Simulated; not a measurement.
# Simulated STM of Zr2CO2 MXene, 2 layers, AB, part 2 of 2

Wanted: filled- and empty-state images of Zr2CO2 MXene, 2 layers, AB.

Plane-wave DFT, r2SCAN-D4, built-in PAW (the session's first sound run).

So far. Step 3 (Band densities for the images): Over the biases and setpoints the corrugation runs from 0.013 to 0.31 Å. Step 4 (Another functional: hamiltonian.xc = "lda"): The gap is 0.90 eV.

## 5. Another functional: hamiltonian.xc = "rpbe"

This step: plane-wave DFT, RPBE, built-in PAW; Tersoff-Hamann images, but for the change named below.

The geometry is kept and the functional is RPBE; other changes against the main runs: but for the change named below files, cutoff 500 → 420 and no dispersion term, which doesn't act on the electrons.

Contents of input.yaml:

```yaml
crystal:
  lattice:
    - [3.2974306349, 0.0, 0.0]
    - [-1.6487153174, 2.855658697, 0.0]
    - [0.0, 0.0, 29.4694111163]
  atoms:
    - { symbol: O, position: [0.3333333333, 0.6666666667, 0.2884346744] }
    - { symbol: Zr, position: [0.6666666667, 0.3333333333, 0.3192020408] }
    - { symbol: C, position: [0.0, 0.0, 0.366642894] }
    - { symbol: Zr, position: [0.3333333333, 0.6666666667, 0.4140762699] }
    - { symbol: O, position: [0.6666666667, 0.3333333333, 0.4448049851] }
    - { symbol: O, position: [0.6666666667, 0.3333333333, 0.5551950149] }
    - { symbol: Zr, position: [0.0, 0.0, 0.5859237301] }
    - { symbol: C, position: [0.3333333333, 0.6666666667, 0.633357106] }
    - { symbol: Zr, position: [0.6666666667, 0.3333333333, 0.6807979592] }
    - { symbol: O, position: [0.0, 0.0, 0.7115653256] }
kpoints:
  mp_grid: { grid: [24, 24, 1] }
hamiltonian:
  xc: rpbe
scf:
  occupations: { method: fermi_dirac, width: 0.05 }
  convergence: { dr2_threshold: 1.0e-09 }
  n_extra_bands: 18
efield:
  axis: 3
  dipole_correction: true
  ramp_position: 0.97
  ramp_width: 0.06
output:
  band_densities: [{ e_range: [-2.0, 0] }, { e_range: [0, 2.0] }]
  write_potential: true
  write_density: true
  volumetric_format: npy
```

Run with:

```
$ dft run input.yaml --threads 4 --pin off --max-ram 6144MiB --backend cpu --events-out ev --progress --plain --runs-dir out
```

It took 30 s on 4 threads of Arm Neoverse V2, shared host; peak memory 1.4 GiB.

This step gave:

| Item | Value |
| --- | --- |
| dipole along the normal | -2.30e-5 e·Å |
| decay constant at -2 V | 1.301 Å⁻¹ |
| decay constant at +2 V | 1.003 Å⁻¹ |

Tip height over the top atom over a1 and a2. Constant current at the density 1.328e-05 e/Å^3, sample bias -2 V.

Ten even steps from '_' (2.90 Å) to '@' (3.10 Å):
```
@@@@@@%%%%##**++==----::::----==++**##%%%%@@@@@@
@@@@%%%%##**++====--::::::--====++**##%%%%@@@@@@
@@%%%%##****++==----::::----==++****##%%%%@@@@@@
%%%%##****++==----::::::----==++****##%%%%%%%%%%
####****++==----::::::::----==++****####%%%%%%%%
****++++==----::::::::::----==++++****##########
++++====----::::::::::::----====++++************
======----::::::::::::::----======++++++++++++++
--------::::::::::::::::--------================
----::::::::::::::::::::::----------------------
::::::::::::::::::::::::::::::::::::::::::::::::
::::::--------------::::::::::..............::::
::--------------------::::........____........::
----==============----::::....__________....::::
--====++++++++====----::....____________....::--
==++++******++++====--::....__________....::--==
++************++++==--::..____________..::--==++
**##########****++==--::..__________..::--==++**
##%%%%%%%%####**++==--::....____....::--==++**##
%%%%%%%%%%%%##**++==--::..........::--==++**##%%
@@@@@@@@%%%%##**++==--::........::--==++**##%%%%
@@@@@@@@%%%%##**++==--::::..::::--==++**##%%%%@@
@@@@@@@@%%%%##**++==--::::::::--==++**##%%%%@@@@
@@@@@@@@%%##**++==----::::::----==++**##%%@@@@@@
```
Columns: a1 from 0 to 0.958; rows upwards: a2 from 0 to 0.958.

Tip height over the top atom over a1 and a2. Constant current at the density 2.546e-05 e/Å^3, sample bias +2 V.

Ten even steps from '0' (2.94 Å) to '9' (3.05 Å):
```
999876654333333456678999
998776543222223456778999
987765432211223456778999
877654321111123456778888
766543211001123456678888
665432100000123456677877
654321000000123456677776
543211000001123456667666
432210000001223456666665
432110000011234456666654
332111001112334556666554
332211111223345566666554
332222222233455566665554
433333333344555666665554
444444444445556666665554
555555555555666666666555
666666666666666666666666
667776666666666666666666
777777776666666666666677
888888777666655566667778
999988876665555556667888
999988776655555556677889
999988766544444456678899
999987665443334456678999
```
Columns: a1 from 0 to 0.958; rows upwards: a2 from 0 to 0.958.

The gap is 0.98 eV.

## 6. Varying the input

This step: plane-wave DFT, r2SCAN-D4, built-in PAW; Tersoff-Hamann images.

A run with a changed input: it repeats the earlier run that gave the images with kpoints.mp_grid.grid from [24, 24, 1] to [5, 5, 1]; its output block differs too.

input.yaml: that of step 5 with these lines changed.

```diff
@@ -17,5 +17,6 @@
 kpoints:
-  mp_grid: { grid: [24, 24, 1] }
+  mp_grid: { grid: [5, 5, 1] }
 hamiltonian:
-  xc: rpbe
+  xc: r2scan
+  dispersion: d4
 scf:
```

Wall time 7 s (4 threads); peak memory 1.1 GiB; 27 s of CPU time.

| quantity | this run | earlier run | difference |
| --- | --- | --- | --- |
| decay constant at -2 V (Å⁻¹) | 1.334 | 1.337 | -0.0029 |
| corrugation at -2 V, setpoint from 3 Å (Å) | 0.1854 | 0.1648 | 0.021 |
| decay constant at +2 V (Å⁻¹) | 1.085 | 1.137 | -0.052 |
| corrugation at +2 V, setpoint from 3 Å (Å) | 0.1512 | 0.1334 | 0.018 |

What moves beyond 0.01 in its unit (for the dipole 0.5 % and 5e-5 e·Å, for corrugations under 0.1 Å a tenth of their size): decay constant at +2 V (-0.0516 Å⁻¹), corrugation at -2 V, setpoint from 3 Å (+0.0206 Å) and corrugation at +2 V, setpoint from 3 Å (+0.0178 Å).

The change shows in the results, which are not taken further.

## 7. The same run with other settings: efield.amplitude = 0.2

Another changed input: it repeats the earlier run that gave the images with efield.amplitude to 0.2; its output block differs too.

input.yaml: that of step 6 with these lines changed.

```diff
@@ -17,3 +17,3 @@
 kpoints:
-  mp_grid: { grid: [5, 5, 1] }
+  mp_grid: { grid: [24, 24, 1] }
 hamiltonian:
@@ -30,2 +30,3 @@
   ramp_width: 0.06
+  amplitude: 0.2
 output:
```

The job ended after 87 s (4 threads; peak memory 2 GiB).

Numbers from this step:

| Quantity | Value |
| --- | --- |
| dipole along the normal | 0.1141 e·Å |
| decay constant at -2 V | 1.444 Å⁻¹ |
| decay constant at +2 V | 1.286 Å⁻¹ |

Tip height over the top atom over a1 and a2. Constant current at the density 7.458e-06 e/Å^3, sample bias -2 V.

Ten even steps from '_' (2.91 Å) to '@' (3.10 Å):
```
@@@@@@%%%%##**++==--::::::::::--==++**##%%%%@@@@@@
@@@@%%%%##**++====--::::::::--====++**##%%%%@@@@@@
@@%%%%####**++==--::::::::::--==++**####%%%%@@@@@@
%%%%####**++==----::::::::----==++**####%%%%%%%%%%
####****++==----::::::::::----==++****####%%%%%%%%
****++++==----::::::::::::----==++++****##########
++++====----::::::..::::::----====++++************
======----::::::....::::::----======++++++++++++++
==----::::::::......::::::::----==================
--::::::::::::::::::::::::::::--------------------
::::::::::::::::::::::::::::::::::::::::::::::::::
::::::::::::::::::::::::::::::::::::......::::::::
::::::::----------::::::::::....................::
::::----------------::::::......__________......::
----==============----::::....____________....::::
======++++++++======--::::..______________..::::--
==++++******++++====--::::..____________..::::--==
++****####****++++==--::....__________....::--==++
**##########****++==--::....________....::--==++**
##%%%%%%%%####**++==--::....______....::--==++**##
%%%%%%%%%%%%##**++==--::::........::::--==++**##%%
@@@@@@@@%%%%##**++==--::::......::::--==++**##%%%%
@@@@@@@@%%%%##**++==--::::....::::--==++**##%%%%@@
@@@@@@@@%%%%##**++==--::::::::::--==++**##%%%%@@@@
@@@@@@@@%%##**++====--::::::::--====++**##%%@@@@@@
```
Columns: a1 from 0 to 0.96; rows upwards: a2 from 0 to 0.96.

Tip height over the top atom over a1 and a2. Constant current at the density 9.465e-06 e/Å^3, sample bias +2 V.

Ten even steps from '_' (2.92 Å) to '@' (3.05 Å):
```
@@@@%%%%####**++++==============++++**####%%%%@@@@
@@%%%%##****++====------------====++****##%%%%@@@@
%%%%##****++==----::::::::::----==++****##%%%%@@@@
%%##****++==--::::........::::--==++****##%%%%%%%%
####**++==--::......__......::--==++**####%%%%%%%%
##**++==--::....________....::--==++**####%%%%%%##
**++==--::....__________....::--==++**####%%%%####
**++==--::..____________..::--==++****####%%####**
++==--::....__________....::--==++**####%%%%####**
++==--::..____________..::--==++**####%%%%%%####**
++==--::....______....::--==++**####%%%%%%%%####**
++==--::............::--==++**####%%%%%%%%%%####**
++==--::::......::::--==++**####%%@@@@@@@@%%####**
++==----::::::::----==++**####%%@@@@@@@@@@%%####**
++====----------====++**####%%@@@@@@@@@@@@%%####**
++++============++++**####%%@@@@@@@@@@@@@@%%####**
**++++++++++++++****####%%@@@@@@@@@@@@@@@@%%####**
******************####%%%%@@@@@@@@@@@@@@%%%%####**
####******##########%%%%%%@@@@@@@@@@@@%%%%%%######
##################%%%%%%%%@@@@@@@@@@%%%%%%%%######
%%%%%%%%%%%%%%%%%%%%%%%%%%%%%%%%%%%%%%%%%%%%%%%%%%
%%%%%%%%%%%%%%%%##########################%%%%%%%%
@@@@@@@@%%%%%%############################%%%%%%@@
@@@@@@@@%%%%####**********************####%%%%@@@@
@@@@@@%%%%####****++++++++++++++++****####%%%%@@@@
```
Columns: a1 from 0 to 0.96; rows upwards: a2 from 0 to 0.96.

| quantity | this run | earlier run | difference |
| --- | --- | --- | --- |
| dipole along the normal (e·Å) | 0.1141 | 1.98e-5 | 0.11 |
| decay constant at -2 V (Å⁻¹) | 1.444 | 1.337 | 0.11 |
| corrugation at -2 V, setpoint from 3 Å (Å) | 0.1906 | 0.1648 | 0.026 |
| decay constant at +2 V (Å⁻¹) | 1.286 | 1.137 | 0.15 |
| corrugation at +2 V, setpoint from 3 Å (Å) | 0.1318 | 0.1334 | -0.0016 |

The applied field differs between the two, so the dipoles differ in any case.

Besides the dipole, what moves beyond 0.01 in its unit (for the dipole 0.5 % and 5e-5 e·Å, for corrugations under 0.1 Å a tenth of their size): decay constant at +2 V (+0.15 Å⁻¹), decay constant at -2 V (+0.108 Å⁻¹) and corrugation at -2 V, setpoint from 3 Å (+0.0258 Å).

## 8. Results

- filled states, sample bias -0.8 V, setpoint the mean density at 3 Å: corrugation 0.12 Å, highest 0.8 Å off the nearest upper atom (Zr)
- filled states, sample bias -0.8 V, setpoint the mean density at 5 Å: corrugation 0.013 Å, highest over Zr
- filled states, sample bias -2 V, setpoint the mean density at 3 Å: corrugation 0.16 Å, highest over O
- filled states, sample bias -2 V, setpoint the mean density at 5 Å: corrugation 0.024 Å, highest over O
- filled states, sample bias -3 V, setpoint the mean density at 3 Å: corrugation 0.22 Å, highest over O
- filled states, sample bias -3 V, setpoint the mean density at 5 Å: corrugation 0.039 Å, highest over O
- empty states, sample bias +0.8 V, setpoint the mean density at 3 Å: corrugation 0.21 Å, highest over O
- empty states, sample bias +0.8 V, setpoint the mean density at 5 Å: corrugation 0.27 Å, highest over C
- empty states, sample bias +2 V, setpoint the mean density at 3 Å: corrugation 0.13 Å, highest over Zr
- empty states, sample bias +2 V, setpoint the mean density at 5 Å: corrugation 0.023 Å, highest over C
- empty states, sample bias +3 V, setpoint the mean density at 3 Å: corrugation 0.31 Å, highest over Zr
- empty states, sample bias +3 V, setpoint the mean density at 5 Å: corrugation 0.076 Å, highest over Zr

**Reading.** The bright spots lie over a point to the side of Zr or, by bias and height, over Zr or, by bias and height, over O in the filled states and over O or, by bias and height, over C or, by bias and height, over Zr in the empty states, with corrugations from 0.013 to 0.31 Å. Between 3 and 5 Å the density falls as exp(−2κz) with κ from 1.01 to 1.43 Å⁻¹, so the current drops by a factor of 7.6 to 17 per ångström. Biases count from the Fermi level of the run, which lies in the gap, so windows that don't reach a band edge give no image. The Tersoff-Hamann model takes an s-wave tip and leaves out forces between tip and sample. Spin-orbit coupling is left out. The MXene's terminations sit over the metal atoms of its far layer; the site over carbon or nitrogen, which some compounds prefer, was not run.

[Logs are printed without paths, hosts, clocks, repeated set-up lines and the standing remarks that a program may print on its own settings, such as how far it seeks lower states.]

[Hosts, paths, dates, database ids (printed as entryN), source tags and the programs' standing remarks are cut or masked in the printed files.]
